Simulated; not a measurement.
# Fe(100) / 1 layer LiH / Pt(100) under bias

Wanted: I(V), the biased transmission and the potential profile of Fe(100) / 1 layer LiH / Pt(100).

Calculated with an electronic-structure code; plane-wave DFT, PBE+D3(BJ), PAW files, collinear spin; relaxation of a short slab with its lowest layers held; PAW set soft_1, in the first sound run; inputs show where later runs differ.

**1. The structure**

The cell holds 10 atoms: 4 Fe, 1 H, 1 Li and 4 Pt. Its edges and angles: a = 2.866 Å, b = 2.866 Å, c = 28.533 Å, α = 90.0°, β = 90.0°, γ = 90.0°. It derives from LiH and Fe and Pt. Vacuum lies along c.

**2. Relaxation of a short slab**

The distances at the junction aren't known in advance. A short slab of four layers a side finds them cheaply; its lowest layers are held. D3(BJ) dispersion is added in case the barrier binds weakly; it also acts between the metal's atoms, where it tends to overbind.

v

input.yaml reads:

```yaml
crystal:
  lattice:
    - [2.8665, 0.0, 0.0]
    - [0.0, 2.8665, 0.0]
    - [0.0, 0.0, 28.5332612305]
  atoms:
    - { symbol: Fe, position: [0.5, 0.5, 0.2102809052], spin: 3.0 }
    - { symbol: Fe, position: [0.0, 0.0, 0.2605117564], spin: 3.0 }
    - { symbol: Fe, position: [0.5, 0.5, 0.3107426077], spin: 3.0 }
    - { symbol: Fe, position: [0.0, 0.0, 0.3609734589], spin: 3.0 }
    - { symbol: H, position: [0.0, 0.0, 0.4237504018] }
    - { symbol: Li, position: [0.5, 0.5, 0.4237504018] }
    - { symbol: Pt, position: [0.0, 0.0, 0.491620866] }
    - { symbol: Pt, position: [0.5, 0.5, 0.5559401248] }
    - { symbol: Pt, position: [0.0, 0.0, 0.6202593835] }
    - { symbol: Pt, position: [0.5, 0.5, 0.6845786422] }
magnetization:
  spin_polarized: true
kpoints:
  mp_grid: { grid: [9, 9, 1] }
hamiltonian:
  xc: pbe
  dispersion: d3bj
  pseudopotentials: { kind: paw, paw: { folder: soft_1 } }
scf:
  occupations: { method: fermi_dirac, width: 0.1 }
relax:
  f_tol: 0.03
  max_steps: 80
  constraints: [{ sites: [0, 1] }]
output:
  write_potential: true
  write_density: true
  volumetric_format: npy
```

Launch:

```console
$ dft run input.yaml --threads 4 --pin off --max-ram 15360MiB --backend cpu --events-out ev --progress --plain --runs-dir out
```

Numbers of over 12 decimals in the logs are rounded to 6 here.

Log:

```text
Engine: dft, aarch64-unknown-linux-gnu
Pseudopotentials: kind: paw
Pseudopotential: Fe, paw, valence charge 16, recommended cutoff 420 eV (normal), soft_1/Fe.paw
Pseudopotential: H, paw, valence charge 1, recommended cutoff 420 eV (normal), soft_1/H.paw
Pseudopotential: Li, paw, valence charge 3, recommended cutoff 420 eV (normal), soft_1/Li.paw
Pseudopotential: Pt, paw, valence charge 18, recommended cutoff 420 eV (normal), soft_1/Pt.paw
Functional definition: PBE
  parameter kappa = 0.804
  parameter beta = 0.066725
  exchange = pbe_x(kappa = kappa, mu = beta*pi^2/3)
  correlation = pbe_c(beta = beta)
Crystal: 10 atoms, lattice volume = 234.453 Å³
Basis set: ecut = 420 eV, 4603 PW (Γ), exchange–correlation on 40×40×384 points (8 copies of the dense FFT grid, shifted against one another)
Bands: 92, of which v1, the nominal top of the filled ones, is band 70 counted from 1 (69 counted from 0)
Symmetry: 8 space group operations
Space group: P4mm (ITA 99), of the structure as read, at distance tolerance 6.2e-5 Å
Magnetic group: BNS 99.163 (UNI 823), of the structure as read, at distance tolerance 6.2e-5 Å
k-points: 15 of 81
Non-local potential: Fe, projectors of the file, l = 0: 3, l = 1: 2, l = 2: 3, l = 3: 1
Non-local potential: H, projectors of the file, l = 0: 2, l = 1: 1
Non-local potential: Li, projectors of the file, l = 0: 3, l = 1: 2, l = 2: 1
Non-local potential: Pt, projectors of the file, l = 0: 3, l = 1: 2, l = 2: 2, l = 3: 1
PAW form: soft (Blöchl's): semilocal exchange-correlation on the pseudo side does not see the compensation charge
PAW one-centre angular grid: Fe, 590 points (default); XC on 64 Gauss nodes
PAW one-centre angular grid: H, 110 points (default); XC on 64 Gauss nodes
PAW one-centre angular grid: Li, 110 points (default); XC on 96 Gauss nodes
PAW one-centre angular grid: Pt, 590 points (default); XC on 64 Gauss nodes
Initial density: superposition of atomic densities (neutral atoms: chi_scale 0, normalization atom)
Starting moments: Σ|m| = 12 μB on 4 of 10 sites
Initial wavefunctions: pseudopotential atomic-orbital guess
Functional: x = pbe(κ = 0.804, μ = 0.219515), c = pbe(β = 0.066725)
SCF iter   1: F=—  HF=-68246.124626 eV  |F-HF|=—  |Δ(HF+E_count)|=         —  Δρ=5.64e-2 (↑4.93e-2 ↓5.64e-2)  dr2=6.33e2  dr2_m=4.25e-1  M=10.039 μB ∫|m|=10.575 μB  β_m=0.30  ethr=3.10e-3  ⟨swp⟩=9.3  Hψ=12739  notcnv=0  defer=60
Mixer restart at iter 1: flushing history
preconditioner: auto → LDOS  [metal: Δε(μ)=0.015 eV  Ē_g=7.125 eV  σ=0.100 eV  W_gap=0.04  n_scr=66 (ndim 8)  ℏωp=20.9 eV  f_vac=0.417  D(μ)=8.84/eV (n_scr^D=74)]
spin=Collinear: LDOS preconditioning applied to the charge; magnetization (m = ρ↑ − ρ↓) channel mixes plain (no charge-response kernel on spin).
SCF iter   2: F=—  HF=-68241.081159 eV  |F-HF|=—  |Δ(HF+E_count)|=    5.04e0  Δρ=3.40e-2 (↑3.22e-2 ↓3.40e-2)  dr2=1.91e2  dr2_m=1.65e-1  M=10.282 μB ∫|m|=10.879 μB  β_m=0.40  ethr=3.10e-3  ⟨swp⟩=2.6  Hψ=4780  notcnv=0  defer=160
SCF iter   3: F=—  HF=-68242.698804 eV  |F-HF|=—  |Δ(HF+E_count)|=    1.62e0  Δρ=9.59e-3 (↑8.26e-3 ↓9.59e-3)  dr2=1.45e0  dr2_m=5.87e-2  M=10.615 μB ∫|m|=11.221 μB  β_m=0.39  ethr=3.10e-3  ⟨swp⟩=2.7  Hψ=4647  notcnv=0  defer=185
SCF iter   4: F=—  HF=-68242.939315 eV  |F-HF|=—  |Δ(HF+E_count)|=   2.41e-1  Δρ=6.36e-3 (↑5.20e-3 ↓6.36e-3)  dr2=9.46e-1  dr2_m=3.47e-2  M=10.634 μB ∫|m|=11.273 μB  β_m=0.64  ethr=1.04e-3  ⟨swp⟩=2.0  Hψ=3542  notcnv=0  defer=209
SCF iter   5: F=—  HF=-68243.272433 eV  |F-HF|=—  |Δ(HF+E_count)|=   3.33e-1  Δρ=2.39e-3 (↑2.39e-3 ↓2.33e-3)  dr2=1.51e-1  dr2_m=4.99e-3  M=10.510 μB ∫|m|=11.265 μB  β_m=0.60  ethr=6.76e-4  ⟨swp⟩=2.0  Hψ=3942  notcnv=0  defer=210
SCF iter   6: F=—  HF=-68243.279889 eV  |F-HF|=—  |Δ(HF+E_count)|=         —  Δρ=2.15e-3 (↑1.75e-3 ↓2.15e-3)  dr2=5.13e-2  dr2_m=7.41e-3  M=10.425 μB ∫|m|=11.200 μB  β_m=0.60  ethr=1.08e-4  ⟨swp⟩=2.0  Hψ=3843  notcnv=0  defer=200
SCF iter   7: F=—  HF=-68243.279690 eV  |F-HF|=—  |Δ(HF+E_count)|=   1.99e-4  Δρ=9.68e-4 (↑9.68e-4 ↓7.99e-4)  dr2=2.00e-3  dr2_m=1.52e-3  M=10.435 μB ∫|m|=11.215 μB  β_m=0.78  ethr=3.66e-5  ⟨swp⟩=1.5  Hψ=3017  notcnv=0  defer=200
SCF iter   8: F=—  HF=-68243.280062 eV  |F-HF|=—  |Δ(HF+E_count)|=   3.72e-4  Δρ=5.01e-4 (↑5.01e-4 ↓3.27e-4)  dr2=1.35e-3  dr2_m=1.60e-4  M=10.427 μB ∫|m|=11.216 μB  β_m=0.66  ethr=1.43e-6  ⟨swp⟩=2.4  Hψ=4816  notcnv=0  defer=200
SCF iter   9: F=—  HF=-68243.279837 eV  |F-HF|=—  |Δ(HF+E_count)|=   2.25e-4  Δρ=2.09e-4 (↑2.09e-4 ↓1.25e-4)  dr2=2.54e-4  dr2_m=1.42e-5  M=10.428 μB ∫|m|=11.219 μB  β_m=0.57  ethr=9.62e-7  ⟨swp⟩=2.1  Hψ=4340  notcnv=0  defer=200
SCF iter  10: F=—  HF=-68243.279808 eV  |F-HF|=—  |Δ(HF+E_count)|=   2.92e-5  Δρ=4.80e-5 (↑4.80e-5 ↓4.48e-5)  dr2=1.48e-5  dr2_m=3.23e-6  M=10.428 μB ∫|m|=11.220 μB  β_m=0.78  ethr=1.82e-7  ⟨swp⟩=2.5  Hψ=3982  notcnv=0  defer=200
SCF iter  11: F=—  HF=-68243.279816 eV  |F-HF|=—  |Δ(HF+E_count)|=   8.45e-6  Δρ=4.71e-5 (↑2.64e-5 ↓4.71e-5)  dr2=3.04e-5  dr2_m=1.25e-6  M=10.425 μB ∫|m|=11.221 μB  β_m=0.67  ethr=1.06e-8  ⟨swp⟩=2.6  Hψ=4493  notcnv=0  defer=200
SCF iter  12: F=-68243.279810 eV  HF=-68243.279815 eV  |F-HF|=5.30e-6  |Δ(HF+E_count)|=   7.18e-7  Δρ=1.40e-5 (↑1.40e-5 ↓1.39e-5)  dr2=5.46e-6  dr2_m=2.51e-7  M=10.426 μB ∫|m|=11.222 μB  ethr=1.06e-8  ⟨swp⟩=9.9  Hψ=21113  notcnv=0
WARN: dispersion: an atom stands within reach of a switch of its C6 between two reference coordination numbers of its element: through that C6 alone, e_disp changes by 0.025 eV or more while the distances to its neighbours run over a stretch of 0.05 Å that contains this geometry (sites counted from 0 in the run's list of atoms or, in a supercell that it derives, in that cell's: here a list of 10) — site 0 (Fe): coordination number 5.413 (about 4.92 to 5.90 with every neighbour 0.05 Å farther or nearer), switch near 5.393 between the references 9.138 (weight 0.77) and 1.648 (weight 0.23), e_disp changing by some 0.15 eV. [rest of the remark cut]
SCF 1 converged in 12 iterations: F = -68243.279810 eV  dr2 = 5.46e-6
  greatest PAW one-centre occupation: 1.001 electrons in one spin orbital (limit 2), on the Fe atom at site 0 (counted from 0), in its partial waves of l = 1
relax step   1: F+E_penalty+E_count = -68243.27981015 eV  Δ(F+E_penalty+E_count) = +0.000e0 eV  max|allowed force component| = 2.473e0 eV/Å  Δτ_max = 0.0000 Å  (12 SCF iters, dr2 threshold 2.25e-5 eV, accepted)
Initial density: handed on by an earlier stage of this run
Starting moments: Σ|m| = 12 μB on 4 of 10 sites; this step starts from the density that it was given
[...]
SCF iter   1: F=—  HF=-68243.606233 eV  |F-HF|=—  |Δ(HF+E_count)|=         —  Δρ=9.37e-4 (↑9.37e-4 ↓7.64e-4)  dr2=3.14e-3  dr2_m=1.09e-3  M=10.149 μB ∫|m|=10.703 μB  β_m=0.65  ethr=2.29e-5  ⟨swp⟩=2.3  Hψ=4989  notcnv=0  defer=210
preconditioner: auto → LDOS  [metal: Δε(μ)=0.009 eV  Ē_g=7.233 eV  σ=0.100 eV  W_gap=0.02  n_scr=18 (ndim 8)  ℏωp=20.9 eV  f_vac=0.427  D(μ)=13.69/eV (n_scr^D=148)]
spin=Collinear: LDOS preconditioning applied to the charge; magnetization (m = ρ↑ − ρ↓) channel mixes plain (no charge-response kernel on spin).
SCF iter   2: F=—  HF=-68243.605799 eV  |F-HF|=—  |Δ(HF+E_count)|=   4.33e-4  Δρ=3.08e-4 (↑2.25e-4 ↓3.08e-4)  dr2=9.24e-4  dr2_m=3.97e-5  M=10.158 μB ∫|m|=10.711 μB  β_m=0.49  ethr=2.24e-6  ⟨swp⟩=2.0  Hψ=4305  notcnv=0  defer=210
SCF iter   3: F=—  HF=-68243.605805 eV  |F-HF|=—  |Δ(HF+E_count)|=   5.74e-6  Δρ=4.11e-4 (↑4.11e-4 ↓2.48e-4)  dr2=2.30e-4  dr2_m=2.09e-4  M=10.144 μB ∫|m|=10.698 μB  β_m=0.58  ethr=6.60e-7  ⟨swp⟩=2.0  Hψ=3748  notcnv=0  defer=210
SCF iter   4: F=—  HF=-68243.605764 eV  |F-HF|=—  |Δ(HF+E_count)|=   4.13e-5  Δρ=8.24e-5 (↑7.16e-5 ↓8.24e-5)  dr2=1.60e-4  dr2_m=5.11e-6  M=10.144 μB ∫|m|=10.697 μB  β_m=0.58  ethr=1.64e-7  ⟨swp⟩=2.3  Hψ=4055  notcnv=0  defer=210
SCF iter   5: F=—  HF=-68243.605763 eV  |F-HF|=—  |Δ(HF+E_count)|=   5.25e-7  Δρ=5.02e-5 (↑5.02e-5 ↓4.41e-5)  dr2=1.30e-5  dr2_m=2.82e-6  M=10.139 μB ∫|m|=10.693 μB  β_m=0.57  ethr=1.15e-7  ⟨swp⟩=2.0  Hψ=3491  notcnv=0  defer=210
SCF iter   6: F=—  HF=-68243.605763 eV  |F-HF|=—  |Δ(HF+E_count)|=   7.10e-7  Δρ=4.04e-5 (↑4.04e-5 ↓2.65e-5)  dr2=5.43e-6  dr2_m=2.08e-6  M=10.139 μB ∫|m|=10.692 μB  β_m=0.66  ethr=9.28e-9  ⟨swp⟩=2.3  Hψ=3838  notcnv=0  defer=210
SCF iter   7: F=—  HF=-68243.605763 eV  |F-HF|=—  |Δ(HF+E_count)|=   3.44e-7  Δρ=2.76e-5 (↑2.76e-5 ↓1.23e-5)  dr2=4.72e-6  dr2_m=6.60e-7  M=10.138 μB ∫|m|=10.691 μB  β_m=0.56  ethr=3.88e-9  ⟨swp⟩=2.0  Hψ=3612  notcnv=0  defer=210
SCF iter   8: F=—  HF=-68243.605763 eV  |F-HF|=—  |Δ(HF+E_count)|=   2.83e-7  Δρ=8.91e-6 (↑8.91e-6 ↓4.68e-6)  dr2=2.09e-7  dr2_m=7.58e-8  M=10.138 μB ∫|m|=10.691 μB  β_m=0.66  ethr=3.37e-9  ⟨swp⟩=2.0  Hψ=3326  notcnv=0  defer=210
SCF iter   9: F=—  HF=-68243.605763 eV  |F-HF|=—  |Δ(HF+E_count)|=   2.81e-8  Δρ=2.75e-6 (↑2.75e-6 ↓2.27e-6)  dr2=5.94e-8  dr2_m=8.73e-9  M=10.138 μB ∫|m|=10.691 μB  β_m=0.68  ethr=1.50e-10  ⟨swp⟩=2.6  Hψ=4703  notcnv=0  defer=210
SCF iter  10: F=—  HF=-68243.605763 eV  |F-HF|=—  |Δ(HF+E_count)|=   1.69e-8  Δρ=4.16e-6 (↑2.67e-6 ↓4.16e-6)  dr2=4.09e-7  dr2_m=2.74e-9  M=10.138 μB ∫|m|=10.691 μB  β_m=0.64  ethr=4.25e-11  ⟨swp⟩=2.2  Hψ=4120  notcnv=0  defer=210
SCF iter  11: F=-68243.605763 eV  HF=-68243.605763 eV  |F-HF|=2.80e-8  |Δ(HF+E_count)|=   2.20e-9  Δρ=1.17e-6 (↑8.81e-7 ↓1.17e-6)  dr2=2.98e-8  dr2_m=1.53e-10  M=10.138 μB ∫|m|=10.691 μB  ethr=4.25e-11  ⟨swp⟩=7.3  Hψ=15789  notcnv=0
WARN: dispersion: an atom stands within reach of a switch of its C6 between two reference coordination numbers of its element: through that C6 alone, e_disp changes by 0.025 eV or more while the distances to its neighbours run over a stretch of 0.05 Å that contains this geometry (sites counted from 0 in the run's list of atoms or, in a supercell that it derives, in that cell's: here a list of 10) — site 0 (Fe): coordination number 5.336 (about 4.85 to 5.82 with every neighbour 0.05 Å farther or nearer), switch near 5.393 between the references 1.648 (weight 0.97) and 9.138 (weight 0.03), e_disp changing by some 0.15 eV. [rest of the remark cut]
SCF 10 converged in 11 iterations: F = -68243.605763 eV  dr2 = 2.98e-8
relax step  10: F+E_penalty+E_count = -68243.60576267 eV  Δ(F+E_penalty+E_count) = -1.123e-4 eV  max|allowed force component| = 7.106e-3 eV/Å  Δτ_max = 0.0109 Å  (11 SCF iters, accepted)
NSCF: frozen V_eff on 15 k-points
the band table was solved once a step of the walk had ended and its energy, with any forces and stress, was formed, with the checks that follow a solve (14608 applications of the Hamiltonian). They found nothing against the state; the energy, forces and stress were not computed again (output.eigenvalues in the input reference)
WARN: The output density's exchange-correlation potential varies sharply where the density is thin. Do not read a vacuum level from v_tot or v_xc, or from such a field of the output density. On a cell that repeats whose density bears no net charge and no dipole along the vacuum's axis use v_es (v_loc + v_h of the components); under efield.dipole_correction with no amplitude use v_es + v_field, which holds any externa [...]
SCF converged after 11 iterations
Magnetization: 10.1383 μB (75.0691 up, 64.9309 down)
Absolute magnetization: 10.6946 μB (∫|ρ↑−ρ↓|, with the PAW one-centre terms)
Spin contamination: 0.5684 ħ² per cell (⟨S²⟩ above its minimum at these occupations)
Per-site moments (μB) at R_I (Å): [(2.964841, 1.024016), (2.487684, 1.024016), (2.245290, 0.983003), (2.089457, 0.740372), (-0.0084913, 0.705672), (-0.0052552, 0.836271), (-0.015712, 0.705672), (0.017750, 1.138576), (0.026789, 1.128964), (0.012167, 1.128964)]
Free energy (F): -68243.605763 eV
Harris-Foulkes:  -68243.605763 eV  (|F-HF|=2.80e-8)
Internal energy: -68243.179201 eV  (E = F + TS)
E sigma→0 (E₀):  -68243.392482 eV
Entropy (-TS):   -0.426562 eV (-42.656 meV/atom)
Fermi energy:    7.511572 eV
--- Per-component energies (eV) ---
  E_band       = -3256.823920
  E_kinetic    = 3732.368207
  E_local      = -225043.105979  (includes V_loc(G=0)·N_el)
  E_nonlocal   = 1962.805468
  E_hartree    = 110179.038460
  E_xc         = -1384.028756
  E_vxc        = -1669.207573  (∫ρ·V_xc dr)
  E_paw        = -43493.001424  (= ΣΔE_a)
  E_vpaw       = -2597.725621  (= ΣTr[D̂ρ^β])
  E_aug_tail   = -0.000343  (compensation charges beyond the density's cutoff)
  E_ewald      = 85806.855009
  E_disp       = -4.109844  (pairwise vdW)
  E_smearing   = -0.426562  (= −TS)
  E_closure    = 0.000000  (closes the sum)
  Σ components = -68243.605763   (vs F -68243.605763, Δ=0.00e0)
--- Forces (eV/Å), atoms counted from 1 ---
  atom   1  Fe    -0.00000000     0.00000000    -0.31777042
  atom   2  Fe     0.00000000     0.00000000     0.31501251
  atom   3  Fe    -0.00000000     0.00000000     0.00710612
  atom   4  Fe    -0.00000000     0.00000000     0.00195525
  atom   5  H     -0.00000000     0.00000000    -0.00615224
  atom   6  Li     0.00000000     0.00000000     0.00275195
  atom   7  Pt     0.00000000     0.00000000     0.00116324
  atom   8  Pt    -0.00000000     0.00000000    -0.00255562
  atom   9  Pt    -0.00000000     0.00000000    -0.00104297
  atom  10  Pt    -0.00000000     0.00000000    -0.00043925
  max |Σ_I F_I| component: 2.86e-5 eV/Å
--- Band table (eV; the first three rows and the last of 30) ---
  k-point 0 ↑: bands = [... 66 lower, 6.1587, 6.3081, 6.3081, 6.3703, 6.6058, 6.6660, 6.9384, 6.9384, ... 18 higher]
  k-point 1 ↑: bands = [... 66 lower, 6.1584, 6.1822, 6.2369, 6.4439, 6.6165, 6.6873, 6.7287, 6.8558, ... 18 higher]
  k-point 2 ↑: bands = [... 66 lower, 6.2522, 6.2924, 6.3369, 6.3845, 6.4254, 6.5111, 6.6007, 6.7949, ... 18 higher]
  k-point 14 ↓: bands = [... 66 lower, 8.7840, 8.8606, 9.0157, 9.2114, 9.2825, 9.4431, 9.4678, 9.4790, ... 18 higher]
--- Relaxed structure (10 steps of the walk, 9 accepted, 0 SCFs on fresh bases) ---
  F+E_penalty+E_count = -68243.60576267 eV   max|allowed force component| = 7.106e-3 eV/Å
  atoms:
    - { symbol: Fe, position: [0.5, 0.5, 0.2102809052] }
    - { symbol: Fe, position: [0.0, 0.0, 0.260512] }
    - { symbol: Fe, position: [0.5, 0.5, 0.312981] }
    - { symbol: Fe, position: [0, 0.0, 0.356901] }
    - { symbol: H, position: [0, 0.0, 0.419805] }
    - { symbol: Li, position: [0.5, 0.5, 0.421221] }
    - { symbol: Pt, position: [0, 0.0, 0.479760] }
    - { symbol: Pt, position: [0.5, 0.5, 0.548251] }
    - { symbol: Pt, position: [0, 0.0, 0.613913] }
    - { symbol: Pt, position: [0.5, 0.5, 0.678366] }
```

Wall time 4.1 min (4 threads of Arm Neoverse V1, shared host); peak memory 1.1 GiB; 16 min of CPU time.

The steps of the relaxation:

| step | energy less that of the first step (eV) | largest force component (eV/Å) |
| --- | --- | --- |
| 1 | 0.0000 | 2.4725 |
| 2 | -0.2200 | 0.5896 |
| 3 | -0.2848 | 0.4658 |
| 4 | -0.2425 | 2.8978 |
| 5 | -0.3118 | 0.2725 |
| 6 | -0.3228 | 0.3772 |
| 7 | -0.3249 | 0.0841 |
| 8 | -0.3254 | 0.0666 |
| 9 | -0.3258 | 0.0395 |
| 10 | -0.3260 | 0.0071 |

Relaxation step 4 was tried and not accepted.

Forces are held to the 8 operations that the run works with; a distortion that breaks them can't arise in this run.

The atoms that moved most (Å):

| atom | dx | dy | dz | length |
| --- | --- | --- | --- | --- |
| Pt7 | 0.000 | 0.000 | -0.338 | 0.338 |
| Pt8 | 0.000 | 0.000 | -0.219 | 0.219 |
| Pt9 | 0.000 | 0.000 | -0.181 | 0.181 |
| Pt10 | 0.000 | 0.000 | -0.177 | 0.177 |
| Fe4 | 0.000 | 0.000 | -0.116 | 0.116 |
| H5 | 0.000 | 0.000 | -0.113 | 0.113 |
| Li6 | 0.000 | 0.000 | -0.072 | 0.072 |
| Fe3 | 0.000 | 0.000 | 0.064 | 0.064 |

This step gave:

```
free energy             : -68243.6058 eV
energy at zero smearing : -68243.3925 eV
Fermi energy            : 7.512 eV
magnetization           : 10.14 μB
absolute magnetization  : 10.69 μB
```

The largest force component on a free atom ends at 0.0071 eV/Å, under the tolerance of 0.03, after 10 steps.

[end of part 1 of 2]

[Logs are printed without paths, hosts, clocks, repeated set-up lines and the standing remarks that a program may print on its own settings, such as how far it seeks lower states.]

[Hosts, paths, dates, database ids (printed as entryN), source tags and the programs' standing remarks are cut or masked in the printed files.]
